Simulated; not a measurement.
# Band gap of WSSe/WSSe (multilayer of trigonal-prismatic sheets) from density functionals to GW

Aim: the gap of WSSe/WSSe (multilayer of trigonal-prismatic sheets) at several levels of theory on one structure, with the time that each takes.

Method: density functionals, hybrids and G0W0, plane waves, PAW.

**1. Set-up**

The cell holds 6 atoms: 2 W, 2 S and 2 Se. Cell: a = 3.186 Å, b = 3.186 Å, c = 42.100 Å, α = 90.0°, β = 90.0°, γ = 120.0°. Regions: layer 1 (WSSe), 3 atoms (1 W, 1 S and 1 Se); layer 2 (WSSe), 3 atoms (1 W, 1 S and 1 Se). Vacuum lies along c.

The structure was relaxed with LDA. The runs that relaxed it are not among those shown. Spin-orbit coupling is left out unless a step names it. The Coulomb interaction is cut off across the vacuum.

**2. LDA on the 9×9×1 mesh**

Levels along a band path, at the cheap level, show where the edges lie and whether the meshes to come will hold them.

This step: DFT, LDA, plane waves, PAW; PAW set soft_1.

input.yaml reads:

```yaml
crystal:
  lattice:
    - [3.1864579694, 0.0, 0.0]
    - [-1.5932289847, 2.7595535496, 0.0]
    - [0.0, 0.0, 42.1]
  atoms:
    - { symbol: W, position: [0.3333333333, 0.6666666667, 0.4279792488] }
    - { symbol: S, position: [0.6666666667, 0.3333333333, 0.4643097238] }
    - { symbol: Se, position: [0.6666666667, 0.3333333333, 0.3876517876] }
    - { symbol: W, position: [0.6666666667, 0.3333333333, 0.576093483] }
    - { symbol: S, position: [0.3333333333, 0.6666666667, 0.6123482124] }
    - { symbol: Se, position: [0.3333333333, 0.6666666667, 0.535689296] }
  periodic: [true, true, false]
kpoints:
  mp_grid: { grid: [9, 9, 1] }
  band_path:
    path:
      - [0, 0, 0]
      - [0.5, 0, 0]
      - [0.3333333333333, 0.3333333333333, 0]
      - [0, 0, 0]
    npoints: 10
hamiltonian:
  xc: lda
  pseudopotentials: { kind: paw, paw: { folder: soft_1 }, xc_functional: pbe }
scf:
  occupations: { method: fermi_dirac, width: 0.02 }
  n_extra_bands: 6
output:
  eigenvalues: true
  forces: true
  stress: true
  write_density: true
  write_potential: true
  elf: true
  volumetric_format: npy
```

The run is started by

```
> dft run input.yaml --threads 3 --pin off --max-ram 92160MiB --backend cuda --events-out ev --progress --plain --runs-dir out --devices 1 --max-vram 13GiB
```

Numbers of over 12 decimals in the logs are rounded to 6 here.

What it wrote:

```text
scf.n_extra_bands = 6 over 36 filled bands (N_el = 72.0): the run solves 42 bands
GPUs: using 1 of 1 available (devices: 1).
Engine: dft, x86_64-unknown-linux-gnu
Pseudopotentials: kind: paw
Pseudopotential: W, paw, valence charge 14, recommended cutoff 420 eV (normal), soft_1/W.paw
Pseudopotential: S, paw, valence charge 6, recommended cutoff 420 eV (normal), soft_1/S.paw
Pseudopotential: Se, paw, valence charge 16, recommended cutoff 420 eV (normal), soft_1/Se.paw
Functional definition: SPW92
  exchange = slater_x
  correlation = pw_c
device memory: the entry about to start is reckoned to put 6.1 GiB on a device that reports 48.9 GiB free (of which the cap on the GPU budget leaves the run 13.0 GiB)
GPU FFT provider: cuFFT
GPU libraries: cuBLAS 13.8.2, cuFFT 12.4.0, cuSOLVER 12.3.4
Crystal: 6 atoms, lattice volume = 370.194 Å³
Basis set: ecut = 420 eV, 7281 PW (Γ)
Bands: 42, of which v1, the nominal top of the filled ones, is band 36 counted from 1 (35 counted from 0)
Symmetry: 6 space group operations
Space group: P3m1 (ITA 156), of the structure as read, at distance tolerance 7.2e-5 Å
k-points: 12 of 81 (time reversal used)
Non-local potential: W, projectors of the file, l = 0: 3, l = 1: 2, l = 2: 2, l = 3: 1
Non-local potential: S, projectors of the file, l = 0: 2, l = 1: 2, l = 2: 1
Non-local potential: Se, projectors of the file, l = 0: 2, l = 1: 2, l = 2: 3, l = 3: 1
PAW form: soft (Blöchl's): semilocal exchange-correlation on the pseudo side does not see the compensation charge
PAW frozen core: W, regenerated for the run's functional, and the local potential with it (the file was generated under x = pbe(κ = 0.804, μ = 0.219515), c = pbe(β = 0.066725))
PAW frozen core: S, regenerated for the run's functional, and the local potential with it (the file was generated under x = pbe(κ = 0.804, μ = 0.219515), c = pbe(β = 0.066725))
PAW frozen core: Se, regenerated for the run's functional, and the local potential with it (the file was generated under x = pbe(κ = 0.804, μ = 0.219515), c = pbe(β = 0.066725))
PAW one-centre angular grid: W, 590 points (default); XC on 64 Gauss nodes
PAW one-centre angular grid: S, 110 points (default); XC on 64 Gauss nodes
PAW one-centre angular grid: Se, 590 points (default); XC on 64 Gauss nodes
Initial density: superposition of atomic densities (neutral atoms: chi_scale 0, normalization atom)
Initial wavefunctions: pseudopotential atomic-orbital guess
GPU buffer pool allocated for 165888 grid points (all kernels)
GPU transforms: local potential and band sums: pruned to the plane-wave sphere, on 24×24×288
Functional: x = slater, c = lda
SCF iter   1: F=—  HF=-32772.269064 eV  |F-HF|=—  |Δ(HF+E_count)|=         —  Δρ=2.13e-2  dr2=3.02e0  ethr=3.10e-3  ⟨swp⟩=14.7  Hψ=3297  notcnv=0
preconditioner: auto → Resta (q_TF=auto, 2.077 Å⁻¹)  ε∞=2.9  [insulator: Δε(μ)=1.346 eV  Ē_g=8.505 eV  σ=0.020 eV  W_gap=1.00  n_scr=26 (ndim 8)  ℏωp=11.6 eV  f_vac=0.687  D(μ)=0.00/eV (n_scr^D=0)  ε∞_Penn≈2.9  vacuum switching on, ρ_ref=5.2e-3 e/Å³]
SCF iter   2: F=—  HF=-32771.596316 eV  |F-HF|=—  |Δ(HF+E_count)|=   6.73e-1  Δρ=1.10e-2  dr2=1.40e0  ethr=3.10e-3  ⟨swp⟩=4.1  Hψ=993  notcnv=0  defer=20
SCF iter   3: F=—  HF=-32771.562134 eV  |F-HF|=—  |Δ(HF+E_count)|=   3.42e-2  Δρ=7.05e-3  dr2=1.84e0  ethr=1.95e-3  ⟨swp⟩=4.2  Hψ=965  notcnv=0  defer=16
SCF iter   4: F=—  HF=-32771.394734 eV  |F-HF|=—  |Δ(HF+E_count)|=   1.67e-1  Δρ=2.24e-3  dr2=1.35e-2  ethr=1.95e-3  ⟨swp⟩=3.4  Hψ=842  notcnv=0  defer=17
SCF iter   5: F=—  HF=-32771.403425 eV  |F-HF|=—  |Δ(HF+E_count)|=   8.69e-3  Δρ=1.41e-3  dr2=2.29e-2  ethr=1.88e-5  ⟨swp⟩=4.4  Hψ=1363  notcnv=0  defer=17
SCF iter   6: F=—  HF=-32771.400468 eV  |F-HF|=—  |Δ(HF+E_count)|=   2.96e-3  Δρ=4.97e-4  dr2=3.06e-3  ethr=1.88e-5  ⟨swp⟩=3.9  Hψ=899  notcnv=0  defer=17
SCF iter   7: F=—  HF=-32771.400185 eV  |F-HF|=—  |Δ(HF+E_count)|=   2.83e-4  Δρ=2.31e-4  dr2=1.16e-3  ethr=4.24e-6  ⟨swp⟩=3.8  Hψ=1093  notcnv=0  defer=17
SCF iter   8: F=—  HF=-32771.399991 eV  |F-HF|=—  |Δ(HF+E_count)|=   1.93e-4  Δρ=9.98e-5  dr2=1.37e-4  ethr=1.60e-6  ⟨swp⟩=2.8  Hψ=822  notcnv=0  defer=17
SCF iter   9: F=—  HF=-32771.399828 eV  |F-HF|=—  |Δ(HF+E_count)|=   1.64e-4  Δρ=4.20e-5  dr2=8.57e-6  ethr=1.90e-7  ⟨swp⟩=3.2  Hψ=887  notcnv=0  defer=17
SCF iter  10: F=—  HF=-32771.400274 eV  |F-HF|=—  |Δ(HF+E_count)|=   4.46e-4  Δρ=9.34e-6  dr2=6.87e-7  ethr=1.19e-8  ⟨swp⟩=3.2  Hψ=1103  notcnv=0  defer=17
SCF iter  11: F=—  HF=-32771.400274 eV  |F-HF|=—  |Δ(HF+E_count)|=   5.54e-7  Δρ=3.39e-6  dr2=8.81e-8  ethr=1.39e-10  ⟨swp⟩=28.0  Hψ=6916  notcnv=0
SCF iter  12: F=-32771.400274 eV  HF=-32771.400274 eV  |F-HF|=2.69e-8  |Δ(HF+E_count)|=   6.74e-9  Δρ=1.77e-6  dr2=4.45e-8  ethr=1.22e-10  ⟨swp⟩=14.3  Hψ=5146  notcnv=0
SCF 1 converged in 12 iterations: F = -32771.400274 eV  dr2 = 4.45e-8
[...]
device memory: the entry about to start is reckoned to put 4.0 GiB on a device that reports 48.7 GiB free (of which the cap on the GPU budget leaves the run 13.0 GiB)
NSCF: frozen V_eff on 31 k-points
WARN: The output density's exchange-correlation potential varies sharply where the density is thin. Do not read a vacuum level from v_tot or v_xc, or from such a field of the output density. On a cell that repeats whose density bears no net charge and no dipole along the vacuum's axis use v_es (v_loc + v_h of the components); under efield.dipole_correction with no amplitude use v_es + v_field, which holds any externa [...]
SCF converged after 12 iterations
Free energy (F): -32771.400274 eV
Harris-Foulkes:  -32771.400274 eV  (|F-HF|=2.69e-8)
Internal energy: -32771.400274 eV  (E = F + TS)
E sigma→0 (E₀):  -32771.400274 eV
Fermi energy:    -4.712074 eV
--- Per-component energies (eV) ---
  E_band       = -2306.322509
  E_kinetic    = 1286.587651
  E_local      = -362372.662148  (includes V_loc(G=0)·N_el)
  E_nonlocal   = -668.185616
  E_hartree    = 180502.958541
  E_xc         = -880.981343
  E_vxc        = -814.388784  (∫ρ·V_xc dr)
  E_paw        = -21894.373613  (= ΣΔE_a)
  E_vpaw       = -743.544719  (= ΣTr[D̂ρ^β])
  E_aug_tail   = -0.000420  (compensation charges beyond the density's cutoff)
  E_ewald      = 171249.949060
  E_core_change = 5.307614  (= ΣΔE_core)
  E_smearing   = -0.000000  (= −TS)
  E_closure    = -0.000000  (closes the sum)
  Σ components = -32771.400274   (vs F -32771.400274, Δ=0.00e0)
--- Forces (eV/Å), atoms counted from 1 ---
  atom   1  W      0.00000000     0.00000000    -0.00066138
  atom   2  S      0.00000000    -0.00000000     0.00089555
  atom   3  Se    -0.00000000    -0.00000000    -0.00005043
  atom   4  W     -0.00000000    -0.00000000    -0.00071425
  atom   5  S     -0.00000000    -0.00000000     0.00072574
  atom   6  Se     0.00000000     0.00000000    -0.00030803
  max |Σ_I F_I| component: 1.13e-4 eV/Å
--- 2D stress c σ (N/m, compression-positive) ---
       -0.005790       0.000000       0.000000
        0.000000      -0.005790       0.000000
        0.000000       0.000000       0.000000
  P = ½ c Tr σ = -0.0058 N/m
--- Band table (eV; the first three rows and the last of 12) ---
  k-point 0: bands = [... 32 lower, -6.5852, -6.5852, -5.9527, -5.2509, -2.9028, -2.9028, -2.5997, -2.5997, ... 2 higher]
  k-point 1: bands = [... 32 lower, -6.8500, -6.6955, -5.9605, -5.4788, -3.2869, -3.0351, -2.8986, -2.5864, ... 2 higher]
  k-point 2: bands = [... 32 lower, -7.0094, -6.9799, -6.5744, -6.0574, -3.8940, -3.2732, -3.2398, -2.6699, ... 2 higher]
  k-point 11: bands = [... 32 lower, -8.2185, -7.7004, -5.9971, -5.3879, -4.1004, -3.4914, -3.0777, -2.1641, ... 2 higher]
```

It took 7.5 s on 1 × NVIDIA H100 80GB HBM3 (shared by 6 runs) with 3 threads of AMD EPYC 7R13 (Zen 3), shared host; peak memory 1.1 GiB.

In the SCF lines HF is the Harris–Foulkes energy and dr2 the Hartree energy of the density residual, in eV; the loop may stop once dr2 is under the threshold and the program's other checks hold. Hψ counts applications of the Hamiltonian.

Numbers from this step:

```yaml
filled_bands: 36
gap: 1.039 eV
valence_top_at: Γ
conduction_bottom_at: k = (0.167, 0.167, 0.000)
least_direct_gap: 1.287 eV
cell_height: 42.1 Å
thickness_between_outer_atoms: 9.460 Å
ionisation_potential_top_face: 5.906 eV
electron_affinity_top_face: 4.867 eV
```

The gap is indirect, with the least direct gap 0.25 eV higher.

**3. LDA+SOC on the 9×9×1 mesh**

Spin-orbit coupling can split or shift the edges; a non-collinear run measures by how much.

This step: DFT, LDA with spin-orbit coupling, plane waves, PAW; PAW set soft_1.

Edit input.yaml of step 2 so:

```diff
@@ -17,13 +17,16 @@
     path:
-      - [0, 0, 0]
-      - [0.5, 0, 0]
-      - [0.3333333333333, 0.3333333333333, 0]
-      - [0, 0, 0]
-    npoints: 10
+      - [0.0, 0.0, 0.0]
+      - [0.5, 0.0, 0.0]
+      - [0.3333333333, 0.3333333333, 0.0]
+      - [0.1666666667, 0.1666666667, 0.0]
+    npoints: 1
 hamiltonian:
   xc: lda
-  pseudopotentials: { kind: paw, paw: { folder: soft_1 }, xc_functional: pbe }
+  pseudopotentials: { kind: paw_fr, paw: { folder: soft_1 }, xc_functional: pbe }
 scf:
   occupations: { method: fermi_dirac, width: 0.02 }
-  n_extra_bands: 6
+  n_extra_bands: 12
+magnetization:
+  noncollinear: true
+  spin_orbit: true
 output:
@@ -32,5 +35 @@
   stress: true
-  write_density: true
-  write_potential: true
-  elf: true
-  volumetric_format: npy
```

What it wrote:

```text
[...]
GPUs: using 1 of 1 available (devices: 1).
[...]
non-collinear run that drives no moment, with spin-orbit: no starting moment large enough to seed its density (crystal.atoms[].spin), no starting occupations that ask for one, no magnetisation constraint and no magnetic field, so the semilocal B_xc is pinned to zero
[...]
GPU FFT provider: cuFFT
GPU libraries: cuBLAS 13.8.2, cuFFT 12.4.0, cuSOLVER 12.3.4
Crystal: 6 atoms, lattice volume = 370.194 Å³
Basis set: ecut = 420 eV, 7281 PW (Γ)
Bands: 84, of which v1, the nominal top of the filled ones, is band 72 counted from 1 (71 counted from 0)
Symmetry: 6 space group operations + 6 with time reversal
[...]
k-points: 12 of 81 (time reversal used)
Projection manifold: j_resolved (fully-relativistic pseudo-atomic orbitals)
[...]
atom   4  W     -0.00000000    -0.00000000     0.00756495
  atom   5  S      0.00000000     0.00000000     0.00264807
  atom   6  Se     0.00000000     0.00000000    -0.01177487
  max |Σ_I F_I| component: 1.63e-5 eV/Å
--- 2D stress c σ (N/m, compression-positive) ---
       -0.042933       0.000000       0.000000
       -0.000000      -0.042933       0.000000
        0.000000       0.000000       0.000000
  P = ½ c Tr σ = -0.0429 N/m
--- Band table (eV; the first three rows and the last of 12) ---
  k-point 0: bands = [... 68 lower, -5.9205, -5.9205, -5.2036, -5.2036, -2.9825, -2.9825, -2.8795, -2.8795, ... 8 higher]
  k-point 1: bands = [... 68 lower, -5.9721, -5.9251, -5.4521, -5.4273, -3.3474, -3.2871, -3.0838, -2.9835, ... 8 higher]
  k-point 2: bands = [... 68 lower, -6.5565, -6.5354, -6.0457, -6.0103, -3.9827, -3.8140, -3.3011, -3.2993, ... 8 higher]
  k-point 11: bands = [... 68 lower, -6.1973, -5.7857, -5.5725, -5.1669, -4.1459, -4.1030, -3.5428, -3.4938, ... 8 higher]
  ° read free of the cell's end (the report's vacuum.weakly_bound_levels)
[key lines of the parts left out:]
SCF converged after 12 iterations
Magnetization: |M| = 0.0000 μB,  M = (+0.0000, +0.0000, +0.0000) μB
Free energy (F): -32818.996867 eV
Fermi energy:    -4.707507 eV
```

Wall time 10 s (1 × NVIDIA H100 80GB HBM3 (shared by 6 runs) with 3 threads); peak memory 1.1 GiB.

Numbers from this step:

| Property | Result |
| --- | --- |
| gap | 0.8696 eV |
| valence top at | K |
| conduction bottom at | k = (0.167, 0.167, 0.000) |
| least direct gap | 1.021 eV |
| cell height | 42.1 Å |
| thickness between outer atoms | 9.460 Å |
| ionisation potential (top face) | 5.824 eV |
| electron affinity (top face) | 4.954 eV |

The gap stands −0.17 eV against LDA, and the valence top moves to (0.333, 0.333, 0.000).

**4. HSE06 on the 9×9×1 mesh**

The screened hybrid is the usual rung above semilocal functionals: a quarter of exact exchange, cut off beyond a few ångström.

This step: DFT, HSE06, plane waves, PAW; PAW set soft_1.

input.yaml, the sections that differ from step 3:

```yaml
hamiltonian:
  xc: hse06
  pseudopotentials: { kind: paw, paw: { folder: soft_1 } }
scf:
  occupations: { method: fixed }
  n_extra_bands: 6
output:
  eigenvalues: true
  write_density: true
  write_potential: true
  elf: true
  volumetric_format: npy
# crystal, kpoints: as in step 3
# magnetization: removed
```

What it wrote:

```text
[...]
GPUs: using 1 of 1 available (devices: 1).
[...]
davidson cushion auto → on  (no smearing: the cushion is to keep the highest requested band from converging to the state above it; pin scf.eigensolver.cushion to override)
[...]
GPU FFT provider: cuFFT
GPU libraries: cuBLAS 13.8.2, cuFFT 12.4.0, cuSOLVER 12.3.4
Crystal: 6 atoms, lattice volume = 370.194 Å³
Basis set: ecut = 420 eV, 7281 PW (Γ)
[...]
k-point 0: bands = [... 32 lower, -6.8533, -6.8533, -6.1737, -5.3679, -2.3740, -2.3740, -2.0767, -2.0767, ... 2 higher]
  k-point 1: bands = [... 32 lower, -7.1500, -7.0107, -6.2307, -5.6234, -2.7871, -2.4838, -2.4100, -2.0129, ... 2 higher]
  k-point 2: bands = [... 32 lower, -7.3710, -7.3705, -6.9054, -6.2863, -3.4337, -2.8156, -2.6852, -2.0997, ... 2 higher]
  k-point 11: bands = [... 32 lower, -8.8290, -8.2409, -6.1602, -5.4622, -3.7505, -3.0525, -2.4816, -1.4814, ... 2 higher]
  the weakly bound empty levels are not read free of the cell's end (exact_exchange)
[key lines of the parts left out:]
Free energy (F): -33524.033290 eV
Fermi energy:    -5.367941 eV
```

Run time: 41 s. Hardware: 1 × NVIDIA H100 80GB HBM3 (shared by 6 runs) with 3 threads; peak memory 2.1 GiB.

Numbers from this step:

| Item | Value |
| --- | --- |
| gap | 1.578 eV |
| valence top at | Γ |
| conduction bottom at | k = (0.167, 0.167, 0.000) |
| least direct gap | 1.712 eV |
| ionisation potential (top face) | 6.092 eV |
| electron affinity (top face) | 4.513 eV |

The gap stands +0.54 eV against LDA.

**5. G0W0@LDA, 9×9×1 mesh, 492 empty bands, screening to 70 eV, PAW set soft_1 files**

G0W0 replaces the xc potential by the self-energy, built once from these orbitals. Only a window of levels is corrected, while the sums run over the empty bands that the input names. This step takes PAW set soft_1 files.

This step: G0W0 on LDA, plane waves, PAW; PAW set soft_1.

input.yaml reads:

```yaml
crystal:
  lattice:
    - [3.1864579694, 0.0, 0.0]
    - [-1.5932289847, 2.7595535496, 0.0]
    - [0.0, 0.0, 42.1]
  atoms:
    - { symbol: W, position: [0.3333333333, 0.6666666667, 0.4279792488] }
    - { symbol: S, position: [0.6666666667, 0.3333333333, 0.4643097238] }
    - { symbol: Se, position: [0.6666666667, 0.3333333333, 0.3876517876] }
    - { symbol: W, position: [0.6666666667, 0.3333333333, 0.576093483] }
    - { symbol: S, position: [0.3333333333, 0.6666666667, 0.6123482124] }
    - { symbol: Se, position: [0.3333333333, 0.6666666667, 0.535689296] }
  periodic: [true, true, false]
kpoints:
  mp_grid: { grid: [9, 9, 1] }
hamiltonian:
  xc: lda
  pseudopotentials: { kind: paw, paw: { folder: soft_1 }, xc_functional: pbe }
scf:
  occupations: { method: fixed }
  convergence: { dr2_threshold: 1.0e-10 }
gw:
  n_empty_bands: 492
  ecut_chi: 70.0
  qp_bands: [v2, c2]
  qp_kpoints: band_edges
  screening: { model: contour_deformation }
```

What it wrote:

```text
GPUs: using 1 of 1 available (devices: 1).
[...]
GPU FFT provider: cuFFT
GPU libraries: cuBLAS 13.8.2, cuFFT 12.4.0, cuSOLVER 12.3.4
Crystal: 6 atoms, lattice volume = 370.194 Å³
Basis set: ecut = 420 eV, 7281 PW (Γ)
Bands: 44, of which v1, the nominal top of the filled ones, is band 36 counted from 1 (35 counted from 0)
[... 1 set-up line as in the run before ...]
[...]
k-points: 12 of 81 (time reversal used)
[...]
1    38     -3.0348   -13.8925    -4.0155   -18.7339  0.7486    -2.1919    -2.2088  root
[...]
11    35     -5.9967   -18.5786     0.4978   -18.2555  0.7505    -5.8225    -5.8221  root
    11    36     -5.3876   -18.5652     0.4714   -18.2769  0.7507    -5.2049    -5.2045  root
    11    37     -4.1001   -15.7714    -3.6162   -20.2311  0.7491    -3.2418    -3.2566  root
    11    38     -3.4912   -15.7644    -3.6199   -20.2332  0.7484    -2.6275    -2.6423  root
[key lines of the parts left out:]
SCF converged after 18 iterations
Free energy (F): -32771.400274 eV
Fermi energy:    -5.250675 eV
```

The job ended after 76 s (1 × NVIDIA H100 80GB HBM3 (shared by 6 runs) with 3 threads; peak memory 2.6 GiB).

This step gave:

| Item | Value |
| --- | --- |
| bands summed | 528 |
| plane waves in the screening matrix | 489 |
| G0W0 gap on the mesh | 1.714 eV |
| k of the valence top | 0, 0, 0 |
| k of the conduction bottom | 0.1111, 0.2222, 0 |
| starting gap on the mesh | 1.129 eV |
| least direct G0W0 gap on the computed points | 1.948 eV |

The gap on the mesh goes from 1.13 eV to 1.71 eV, a correction of +0.59 eV. Between the two edge states, bare exchange in place of the xc potential would open the gap by 4.81 eV, and correlation takes back 4.22 eV. The start differs from the 1.04 eV found before because this mesh misses an edge.

**6. Gap and cost by level**

Times are wall times on 1 × NVIDIA H100 80GB HBM3 (shared by 6 runs) with 3 threads of AMD EPYC 7R13 (Zen 3), shared host, good to a factor of about two. G0W0 rows are gaps on the mesh, lowered by the amount that the mesh misses the start's edges, a rough step that assumes the same correction there, and left as they are where G0W0 moved an edge. Each GW time includes its own self-consistent start, and the row with a band path holds that path's cost.

```
   level   mesh  empty bands, cutoff  gap (eV)  least direct gap (eV)   time
     LDA  9×9×1                    -      1.04                   1.29  7.5 s
 LDA+SOC  9×9×1                    -      0.87                   1.02   10 s
   HSE06  9×9×1                    -      1.58                   1.71   41 s
G0W0@LDA  9×9×1           492, 70 eV      1.62                      -   76 s
```

**7. Results**

| Property | Result |
| --- | --- |
| LDA | 1.04 eV |
| LDA+SOC | 0.87 eV |
| HSE06 | 1.58 eV |
| G0W0@LDA | 1.62 eV (528 bands) |
| how G0W0 is read | gap on the mesh, lowered by the amount that the mesh misses the start's edges, a rough step that assumes the same correction there |
| known limits | not at the basis limit; coarse mesh for a sheet; no spin-orbit coupling |

What this shows: The lowest rung within 0.25 eV of G0W0@LDA is HSE06 (1.58 eV). Of the functionals, HSE06 lies nearest G0W0@LDA (−0.05 eV). Spin-orbit coupling changes the LDA gap by −0.17 eV; only rows marked SOC hold it. Bands and cutoff are finite, so the gap is not at the basis limit. The miss can reach some tenths of an eV and take either sign; the mesh is an error of its own. The mesh in the plane is coarse for a sheet; gap and any exciton binding can still move on denser ones.

[Paths, hosts, dates, memory and timing lines, banners, echoed tables and standing remarks are left out of the program output.]

[Logs are printed without paths, hosts, clocks, repeated set-up lines and the standing remarks that a program may print on its own settings, such as how far it seeks lower states.]

[Runs of the session that timed out or met a known fault of the program may be left out.]

[Cells called generated may have been cut or substituted from an entry of the Crystallography Open Database or the Materials Project.]

[Hosts, paths, dates, database ids (printed as entryN), source tags and the programs' standing remarks are cut or masked in the printed files.]
